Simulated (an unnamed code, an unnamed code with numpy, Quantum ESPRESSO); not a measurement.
# Quantum ESPRESSO and the unnamed code on the carriers of TiO2 (invented, CdI2 type), part 4 of 4

Aim: do two plane-wave programs agree on the gap, masses and deformation potentials of TiO2 (invented, CdI2 type)?

Quantum ESPRESSO 7.5 and the unnamed code; DFT PBE, scalar-relativistic, plane waves, GBRV ultrasoft pseudopotentials (the session's first sound run).

So far, electron density-of-states mass at 300 K (m_e): step 5 (transport from the interpolated bands, Quantum ESPRESSO) 6.7. Also gap (eV): step 4 (effective masses, Quantum ESPRESSO) 2.64.

**8. Modes, infrared intensities and the static constant, Quantum ESPRESSO**

The dynamical matrix is diagonalised with the sum rule, and the modes' dipoles give the ionic part of the static constant.

dynmat.in

```
&INPUT
  fildyn = 'g.dyn'
  asr    = 'simple'
  fileig = 'dynmat.eig'
  lperm  = .true.
/
```

The run is started by

```bash
$ dynmat.x -in dynmat.in > dynmat.out
```

Numbers of over 12 decimals in the logs are rounded to 6 here.

The program printed:

```text
[banner, memory and clock lines left out]
Program DYNMAT v.7.5

     Reading Dynamical Matrix from file g.dyn
     ...Force constants read
     ...epsilon and Z* read
     A direction for q was not specified:TO-LO splitting will be absent

     Polarizability (A^3 units)
     multiply by 0.437066 for Clausius-Mossotti correction
        17.575975    0.000000    0.000000
         0.000000   17.575975    0.000000
         0.000000   -0.000000    4.125095

     IR activities are in (D/A)^2/amu units

# mode   [cm-1]    [THz]      IR
    1     -0.00   -0.0000    0.0000
    2      0.00    0.0000    0.0000
    3      0.00    0.0000    0.0000
    4    114.76    3.4405   59.6701
    5    114.76    3.4405   59.6701
    6    480.16   14.3949    0.0000
    7    480.16   14.3949    0.0000
    8    563.46   16.8922    2.8642
    9    577.04   17.2992    0.0000

Electronic dielectric permittivity tensor (relative, adimensional)
         6.187214    0.000000    0.000000
         0.000000    6.187214    0.000000
         0.000000   -0.000000    2.217443

 ... with zone-center polar mode contributions
       233.126151   -0.000000    0.000000
        -0.000000  233.126151    0.000000
         0.000000    0.000000    2.669328

0    -0.427348   0.000000   )
 ( -0.000000   0.000000     0.000000   0.000000     0.639286   0.000000   )
 (  0.000000   0.000000    -0.000000   0.000000     0.639286   0.000000   )
     freq (    9) =      17.299215 [THz] =     577.039690 [cm-1]
 (  0.000000   0.000000     0.000000   0.000000     0.000000   0.000000   )
 (  0.000000   0.000000    -0.000000   0.000000    -0.707107   0.000000   )
 ( -0.000000   0.000000     0.000000   0.000000     0.707107   0.000000   )
 **************************************************************************
```

Unit eigenvectors of the mass-weighted matrix after the sum rule; no LO-TO term. The modes at Γ (shares of kinetic energy by element, %):

| mode | frequency (cm⁻¹) | symmetry | Ti % | O % |
| --- | --- | --- | --- | --- |
| 1 | 0.0 | E_u L_3' I | 60 | 40 |
| 2 | 0.0 | E_u L_3' I | 60 | 40 |
| 3 | 0.0 | A_2u L_2' I | 60 | 40 |
| 4 | 114.8 | E_u L_3' I | 40 | 60 |
| 5 | 114.8 | E_u L_3' I | 40 | 60 |
| 6 | 480.2 | E_g L_3 R | 0 | 100 |
| 7 | 480.2 | E_g L_3 R | 0 | 100 |
| 8 | 563.5 | A_2u L_2' I | 40 | 60 |
| 9 | 577.0 | A_1g L_1 R | 0 | 100 |

Each mode apart, no LO-TO term. Infrared lines, with heights relative to the strongest:

| position (cm⁻¹) | lines merged | label | IR intensity, relative |
| --- | --- | --- | --- |
| 115 | 2 | E_u L_3' I | 100 |
| 480 | 2 | E_g L_3 R | 0.0 |
| 563 | 1 | A_2u L_2' I | 2.4 |
| 577 | 1 | A_1g L_1 R | 0.0 |

ε₀ (ions relaxed, fixed cell):

```
233.1   0.0   0.0
  0.0 233.1   0.0
  0.0   0.0   2.7
```

The highest mode in this list at Γ, 577.0 cm⁻¹, is mostly motion of O (100 % of the kinetic energy). The strongest infrared line lies at 115 cm⁻¹ (E_u L_3' I).

**9. Bands over the whole zone, the unnamed code**

This step: DFT PBE, scalar-relativistic, plane waves, PAW (unnamed code).

input.yaml

```yaml
crystal:
  lattice:
    - [2.9907468262, 0.0, 0.0]
    - [-1.4953734131, 2.5900627278, 0.0]
    - [0.0, 0.0, 5.496740465]
  atoms:
    - { symbol: Ti, position: [0.0, 0.0, 0.0] }
    - { symbol: O, position: [0.3333333333, 0.6666666667, 0.1754356599] }
    - { symbol: O, position: [0.6666666667, 0.3333333333, 0.8245643401] }
kpoints:
  mp_grid: { grid: [9, 9, 4] }
  band_path:
    path:
      - [[0.0, 0.0, 0.0], [0.5, 0.0, 0.0], [0.33333333, 0.33333333, 0.0], [0.0, 0.0, 0.0], [0.0, 0.0, 0.5], [0.5, 0.0, 0.5], [0.33333333, 0.33333333, 0.5], [0.0, 0.0, 0.5]]
      - [[0.5, 0.0, 0.5], [0.5, 0.0, 0.0]]
      - [[0.33333333, 0.33333333, 0.5], [0.33333333, 0.33333333, 0.0]]
    npoints: 8
hamiltonian:
  xc: pbe
scf:
  occupations: { method: gaussian, width: 0.01 }
  n_extra_bands: 9
output:
  eigenvalues: true
  boltztrap: { nscf_kmesh: [18, 18, 8] }
checkpoint:
  read: start.run
  write: ck
  compress: false
  write_wavefunctions: false
  write_every: 100000
```

The run is started by

```bash
$ dft run input.yaml --threads 4 --pin off --max-ram 9216MiB --backend cpu --events-out ev --progress --plain --runs-dir out
```

The program printed:

```text
Warning: checkpoint.read: basis.xc_grid differs: saved 2, current 1 (points along each axis for each point of the dense box; where the key is left out runs that use forces, runs that use the stress, dielectric runs by a finite field, finite-displacement phonons, runs of phonons.displacement_patterns under a GGA or a meta-GGA, phonons by method: dfpt, dielectric runs by the response, runs on support functions, runs on [...]
[...]
--- Band table (eV; the first three rows and the last of 43) ---
  k-point 0: bands = [... 8 lower, 0.3778, 3.5844, 3.8182, 3.8182, 6.7057, 6.7057, 8.3912, 10.8815, ... 5 higher]
  k-point 1: bands = [... 8 lower, 0.3789, 3.3618, 3.8157, 3.8157, 6.7048, 6.7048, 8.4119, 10.8864, ... 5 higher]
  k-point 2: bands = [... 8 lower, 0.4881, 3.1318, 3.8128, 3.8128, 6.7038, 6.7038, 8.4284, 10.8911, ... 5 higher]
  k-point 42: bands = [... 8 lower, 1.2485, 2.5904, 2.5904, 2.8990, 6.9290, 7.9729, 7.9729, 10.3059, ... 5 higher]
[key lines of the parts left out:]
SCF converged after 2 iterations
Free energy (F): -3638.322198 eV
Fermi energy:    5.363454 eV
```

The job ended after 2.1 s (4 threads; peak memory 0.35 GiB; 7.9 s of CPU time).

A gap read on the k-mesh alone can miss the band edges.

This step gave:

```yaml
free_energy: -3638.3222 eV
energy_per_atom: -1212.7741 eV
direct_gap_on_the_ground_state_mesh: 2.888 eV
```

The electronic bands at the labelled points (eV, zero at the Fermi level of the run; v1 is the highest filled band, c1 the lowest empty one):

| point | v4 | v3 | v2 | v1 | c1 | c2 | c3 | c4 |
| --- | --- | --- | --- | --- | --- | --- | --- | --- |
| Γ | -4.99 | -1.78 | -1.54 | -1.54 | 1.34 | 1.34 | 3.03 | 5.52 |
| halfway | -4.39 | -3.45 | -2.36 | -1.35 | 1.75 | 2.19 | 2.75 | 4.64 |
| M | -3.87 | -3.07 | -2.58 | -2.09 | 1.60 | 2.37 | 2.44 | 4.96 |
| halfway | -3.37 | -3.29 | -2.87 | -2.15 | 1.65 | 2.45 | 2.54 | 4.93 |
| K | -4.16 | -2.82 | -2.82 | -2.41 | 1.53 | 2.62 | 2.62 | 4.88 |
| halfway | -4.25 | -3.35 | -2.85 | -1.35 | 2.03 | 2.19 | 2.63 | 4.80 |
| Γ | -4.99 | -1.78 | -1.54 | -1.54 | 1.34 | 1.34 | 3.03 | 5.52 |
| halfway | -4.99 | -2.00 | -1.55 | -1.55 | 1.34 | 1.34 | 3.05 | 5.52 |
| A | -4.88 | -2.23 | -1.55 | -1.55 | 1.34 | 1.34 | 3.06 | 5.53 |
| halfway | -4.32 | -3.31 | -2.36 | -1.47 | 1.71 | 2.19 | 2.77 | 4.49 |
| L | -3.95 | -3.02 | -2.57 | -1.93 | 1.58 | 2.37 | 2.44 | 4.94 |
| halfway | -3.35 | -3.33 | -2.83 | -2.07 | 1.66 | 2.45 | 2.52 | 4.95 |
| H | -4.12 | -2.77 | -2.77 | -2.46 | 1.57 | 2.61 | 2.61 | 4.94 |
| halfway | -4.17 | -3.19 | -2.86 | -1.42 | 2.04 | 2.14 | 2.64 | 4.60 |
| A | -4.88 | -2.23 | -1.55 | -1.55 | 1.34 | 1.34 | 3.06 | 5.53 |
| jump to L | -3.95 | -3.02 | -2.57 | -1.93 | 1.58 | 2.37 | 2.44 | 4.94 |
| halfway | -3.91 | -3.05 | -2.57 | -2.01 | 1.59 | 2.37 | 2.44 | 4.95 |
| M | -3.87 | -3.07 | -2.58 | -2.09 | 1.60 | 2.37 | 2.44 | 4.96 |
| jump to H | -4.12 | -2.77 | -2.77 | -2.46 | 1.57 | 2.61 | 2.61 | 4.94 |
| halfway | -4.14 | -2.80 | -2.80 | -2.44 | 1.55 | 2.61 | 2.61 | 4.91 |
| K | -4.16 | -2.82 | -2.82 | -2.41 | 1.53 | 2.62 | 2.62 | 4.88 |

**10. Effective masses, the unnamed code**

input.yaml, the sections that differ from step 9:

```yaml
kpoints:
  mp_grid: { grid: [9, 9, 4] }
output:
  eigenvalues: true
  eigenstates:
    kpoints:
      - [0.0, 0.0, -0.5]
      - [0.003807937, -0.001903969, -0.5]
      - [0.0, 0.00329777, -0.5]
      - [0.0, 0.0, -0.493001333]
      - [0.002692618, 0.000985567, -0.5]
      - [0.002692618, -0.003678185, -0.5]
      - [0.002692618, -0.001346309, -0.495051195]
      - [0.002692618, -0.001346309, -0.504948805]
      [... 257 more points cut here ...]
# crystal, hamiltonian, scf, checkpoint: as in step 9
```

The program printed:

```text
[...]
Crystal: 3 atoms, lattice volume = 42.579 Å³
Basis set: ecut = 420 eV, 823 PW (Γ)
Bands: 21, of which v1, the nominal top of the filled ones, is band 12 counted from 1 (11 counted from 0)
Symmetry: 12 space group operations
[...]
k-points: 43 of 324
[...]
--- Band table (eV; the first three rows and the last of 43) ---
  k-point 0: bands = [... 8 lower, 0.3778, 3.5844, 3.8182, 3.8182, 6.7057, 6.7057, 8.3912, 10.8815, ... 5 higher]
  k-point 1: bands = [... 8 lower, 0.3789, 3.3618, 3.8157, 3.8157, 6.7048, 6.7048, 8.4119, 10.8864, ... 5 higher]
  k-point 2: bands = [... 8 lower, 0.4881, 3.1318, 3.8128, 3.8128, 6.7038, 6.7038, 8.4284, 10.8911, ... 5 higher]
  k-point 42: bands = [... 8 lower, 1.2485, 2.5904, 2.5904, 2.8990, 6.9290, 7.9729, 7.9729, 10.3059, ... 5 higher]
[key lines of the parts left out:]
SCF converged after 2 iterations
Free energy (F): -3638.322198 eV
Fermi energy:    5.363454 eV
```

It took 2 s on 4 threads; peak memory 0.35 GiB.

Principal masses from central differences at 0.008 and 0.03 1/Å; none where several bands meet, where no mass tensor could be fitted or where the gap at the point is too small for a parabola. Band extrema:

| band | point | k1 | k2 | k3 | valleys in the zone | degeneracy | E - E_VBM (eV) | direct gap there (eV) | m1 (m_e) | m2 (m_e) | m3 (m_e) | DOS mass of one valley (m_e) | conductivity mass (m_e) | non-parabolicity (1/eV) |
| --- | --- | --- | --- | --- | --- | --- | --- | --- | --- | --- | --- | --- | --- | --- |
| conduction | A | 0 | 0 | -0.5 | 1 | 2 | 2.639 | 2.891 | - | - | - | - | - | - |
| conduction | K | 0.3333 | 0.3333 | 0 | 2 | 1 | 2.828 | 3.935 | 1.78 | 1.78 | 14 | 3.54 | 2.51 | - |
| conduction | L | 0 | -0.5 | -0.5 | 3 | 1 | 2.881 | 3.513 | 1.83 | 2.26 | 47.7 | 5.82 | 2.97 | - |
| valence | Γ-K 0.41 | 0.1381 | 0.138 | 0 | 6 | 1 | 0 | 3.261 | 1.1 | 3.24 | 4.62 | 2.54 | 2.09 | - |
| valence | Γ | 0 | 0 | 0 | 1 | 2 | -0.2471 | 2.888 | - | - | - | - | - | - |

Cartesian directions of the cell. Directional masses, by row:

| band | point | branch from the edge | offset from the edge (eV) | m along 100 (m_e) | m along 010 (m_e) | m along 001 (m_e) | m along 110 (m_e) | m along 101 (m_e) | m along 011 (m_e) | m along 111 (m_e) |
| --- | --- | --- | --- | --- | --- | --- | --- | --- | --- | --- |
| conduction | A | 1 | 0 | 1.36 | 1.36 | - | 1.36 | 2.7 | 2.72 | 2.02 |
| conduction | A | 2 | 0 | 0.855 | 0.853 | - | 0.854 | 1.7 | 1.69 | 1.28 |
| conduction | K | 1 | 0 | 1.78 | 1.78 | 14.1 | 1.78 | 3.15 | 3.15 | 2.51 |
| conduction | L | 1 | 0 | 2.25 | 1.83 | 48.7 | 2.02 | 4.35 | 3.67 | 3.04 |
| valence | Γ-K 0.41 | 1 | 0 | 2.34 | 1.33 | 4.03 | 1.15 | 2.59 | 2.06 | 1.48 |
| valence | Γ | 1 | 0 | 0.924 | 0.921 | - | 0.923 | 1.83 | 1.86 | 1.36 |
| valence | Γ | 2 | 0 | 0.408 | 0.408 | - | 0.408 | 0.814 | 0.807 | 0.615 |

The refined gap is 2.639 eV, 42 meV under the value on the ground-state mesh, which misses an extremum.

**11. Transport from the interpolated bands, the unnamed code**

This step: DFT PBE, scalar-relativistic, plane waves, PAW (unnamed code with numpy post-processing).

Numbers from this step:

- electron density-of-states mass at 300 K: 6.68 m_e, all valleys; rough where light

Mean of the diagonal. Seebeck coefficient against n-type doping:

| n-type doping (cm^-3) | 300 K (μV/K) | 600 K (μV/K) | 900 K (μV/K) |
| --- | --- | --- | --- |
| 1.0e17 | -907 | -1016 | -1066 |
| 1.0e18 | -709 | -818 | -868 |
| 3.0e18 | -614 | -723 | -773 |
| 1.0e19 | -511 | -620 | -669 |
| 3.0e19 | -417 | -525 | -574 |
| 1.0e20 | -315 | -422 | -471 |
| 3.0e20 | -226 | -329 | -377 |
| 1.0e21 | -140 | -230 | -277 |

Mean of the diagonal. The Seebeck coefficient by p-type doping:

| p-type doping (cm^-3) | 300 K (μV/K) | 600 K (μV/K) | 900 K (μV/K) |
| --- | --- | --- | --- |
| 1.0e17 | 979 | 1047 | 1076 |
| 1.0e18 | 781 | 848 | 877 |
| 3.0e18 | 686 | 754 | 783 |
| 1.0e19 | 582 | 650 | 679 |
| 3.0e19 | 488 | 555 | 584 |
| 1.0e20 | 385 | 451 | 480 |
| 3.0e20 | 292 | 357 | 386 |
| 1.0e21 | 194 | 254 | 282 |

Settings: bands on 18×18×8 points, 1506 star functions (5 a point), sums on 96×96×48; no shift of the gap.

**12. Deformation potentials, the unnamed code**

This step gave:

```yaml
modulus_for_uniform_scaling_voigt: 82 GPa
conduction_volume_potential: 0.515 eV, from the deepest semicore band
valence_volume_potential: 2.935 eV, from the deepest semicore band
longitudinal_constants: 296.1, 296.1, 3.4 GPa, along x, y and z of the run's Cartesian frame, ions relaxed
effective_acoustic_potentials: 1.54, 3.27 eV, electrons and holes, as the scattering model takes them: the volume part, with a shear part where a uniaxial potential or b and d were obtained; below cubic symmetry the r.m.s. over the strain directions that were run, each counted once
bulk_modulus: 3.4 GPa
volume_deformation_potential_of_the_gap: -2.42 eV, dE_gap/dlnV
```

Central differences at +-0.005; hydro per unit volume strain; mean over a degenerate set; potential at the nuclei: smooth potential under a Gaussian of 0.2 Å, mean over atoms; neither reference gives absolute potentials. Deformation, by row:

| strain | band | point | kx (Å⁻¹) | ky (Å⁻¹) | kz (Å⁻¹) | dE/d(strain), from the electrostatic potential at the nuclei (eV) | the same from the deepest semicore band (eV) | lowest branch less the mean (eV) | highest branch less the mean (eV) |
| --- | --- | --- | --- | --- | --- | --- | --- | --- | --- |
| hydro | conduction | A | 0 | 0 | -0.572 | -0.906 | 0.515 | 0 | 0 |
| hydro | conduction | K | -1.401 | 0 | 0 | -2.482 | -1.061 | - | - |
| hydro | conduction | L | -1.05 | 0.606 | -0.572 | 0.784 | 2.204 | - | - |
| hydro | valence | Γ-K 0.41 | -0.58 | 0 | 0 | 1.514 | 2.935 | - | - |
| xx | conduction | A | 0 | 0 | -0.572 | -1.361 | 0.762 | -2.045 | 2.045 |
| xx | conduction | K | -1.401 | 0 | 0 | -3.811 | -1.687 | - | - |
| xx | conduction | L | -1.05 | 0.606 | -0.572 | 1.455 | 3.579 | - | - |
| xx | conduction | L | 0 | -1.213 | -0.572 | 0.601 | 2.724 | - | - |
| xx | valence | Γ-K 0.41 | -0.58 | 0 | 0 | 2.352 | 4.476 | - | - |
| xx | valence | Γ-K 0.41 | -0.29 | -0.502 | 0 | 2.54 | 4.664 | - | - |
| zz | conduction | A | 0 | 0 | -0.572 | 0.016 | 0.02 | 0 | 0 |
| zz | conduction | K | -1.401 | 0 | 0 | 0.189 | 0.193 | - | - |
| zz | conduction | L | -1.05 | 0.606 | -0.572 | 0.016 | 0.019 | - | - |
| zz | valence | Γ-K 0.41 | -0.58 | 0 | 0 | -0.433 | -0.43 | - | - |

One per cent more volume, by uniform scaling, moves the gap of 2.64 eV by -24 meV.

**13. Zone-centre phonons and dielectric response, the unnamed code**

The force constants come from the linear response of the density to a displacement.

This step: DFT PBE, scalar-relativistic, plane waves, PAW (unnamed code).

input.yaml, the sections that differ from step 10:

```yaml
scf:
  occupations: { method: fixed }
output:
  eigenvalues: true
phonons:
  method: dfpt
  dielectric: true
  rigid_motions: translations
# crystal, kpoints, hamiltonian: as in step 10
# checkpoint: removed
```

The program printed:

```text
[...]
Crystal: 3 atoms, lattice volume = 42.579 Å³
Basis set: ecut = 420 eV, 823 PW (Γ), exchange–correlation on 40×40×80 points (8 copies of the dense FFT grid, shifted against one another)
Bands: 16, of which v1, the nominal top of the filled ones, is band 12 counted from 1 (11 counted from 0)
Symmetry: 12 space group operations
k-points: 95 of 324 (irreducible under 2 space group operations, time reversal used)
[...]
optical modes at Γ + LO–TO along q̂ = [1.0000, 0.0000, 0.0000]:
      ω (cm⁻¹)  modes    IR ((D/Å)²/amu)
[...]
optical modes at Γ + LO–TO along q̂ = [0.0000, 1.0000, 0.0000]:
      ω (cm⁻¹)  modes    IR ((D/Å)²/amu)
[...]
optical modes at Γ + LO–TO along q̂ = [0.0000, 0.0000, 1.0000]:
      ω (cm⁻¹)  modes    IR ((D/Å)²/amu)
        110.02      2           119.1168
        479.95      2             0.0000
        576.78      1             0.0000
        616.68      1             2.8511
[key lines of the parts left out:]
SCF converged after 9 iterations
Free energy (F): -3638.322164 eV
Fermi energy:    4.023031 eV
```

Elapsed: 21 s, on 4 threads; peak memory 0.66 GiB; 79 s of CPU time.

This step gave:

| Quantity | Value |
| --- | --- |
| VBM k | 0.1111, 0.1111, 0 |
| CBM k | 0, 0, -0.5 |
| point group | -3m |

ε∞:

```
6.18 0.00 0.00
0.00 6.18 0.00
0.00 0.00 2.22
```

ε₀ (ions relaxed, fixed cell):

```
252.6   0.0   0.0
  0.0 252.6   0.0
  0.0   0.0   2.7
```

Born charge (rows field, columns displacement) (e), principal values of the symmetric part by kind of site:

| atom | atoms with these values | low | middle | high | mean |
| --- | --- | --- | --- | --- | --- |
| Ti1 | 1 | 1.54 | 7.04 | 7.04 | 5.20 |
| O2 | 2 | -3.52 | -3.52 | -0.77 | -2.60 |

In full for Ti1:

```
7.04 0.00 0.00
0.00 7.04 0.00
0.00 0.00 1.54
```

The ions raise the dielectric constant from 4.86 to 169, as means over the axes. At Γ itself the modes leave out the LO-TO term; with it the longitudinal polar modes lie above their transverse partners.

**14. Results**

```
gap                                     : 2.64 (Quantum ESPRESSO), 2.64 (unnamed code) eV
Seebeck, n-type 1e19 cm⁻³, 300 K        : -512 (Quantum ESPRESSO), -511 (unnamed code) µV/K
Seebeck, p-type 1e19 cm⁻³, 300 K        : 582 (Quantum ESPRESSO), 583 (unnamed code) µV/K
volume deformation potential of the gap : -2.42 (Quantum ESPRESSO), -2.42 (unnamed code) eV
bulk modulus                            : 2.2 (Quantum ESPRESSO), 3.4 (unnamed code) GPa
ε∞                                      : 4.86 (Quantum ESPRESSO), 4.86 (unnamed code)
static dielectric constant              : 156 (Quantum ESPRESSO), 169 (unnamed code)
```

**Reading.** The gaps differ by 0 meV. Among the quantities of the table that exceed 0.2 in their units, and the masses, the largest relative difference is in the bulk modulus (35 %), and the median over these 7 is 0.2 %. The programs use different potentials, which explains part of the differences. The dielectric responses stand on different k-meshes in the two programs, which bears on ε∞ and the Born charges. Potentials of a single edge depend on each program's reference level, so only differences of edges are ranked here. The runs shown took, of CPU time, 95 s in the unnamed code, on shared hosts. The structure was relaxed in Quantum ESPRESSO beforehand. The strained runs behind the potentials are not shown. Semilocal functionals usually give gaps that are too small, and light masses that are too light along with them. The structure was built on a prototype and is not known to exist; its stability against other structures was not tested. Heavy hole masses rest on level differences of a few meV, which the changing plane-wave count disturbs at this cutoff; they can be off by a quarter.

[Launcher and loader lines and one remark on files are left out of these logs.]

[Logs are printed without paths, hosts, clocks, repeated set-up lines and the standing remarks that a program may print on its own settings, such as how far it seeks lower states.]

[Hosts, paths, dates, database ids (printed as entryN), source tags and the programs' standing remarks are cut or masked in the printed files.]
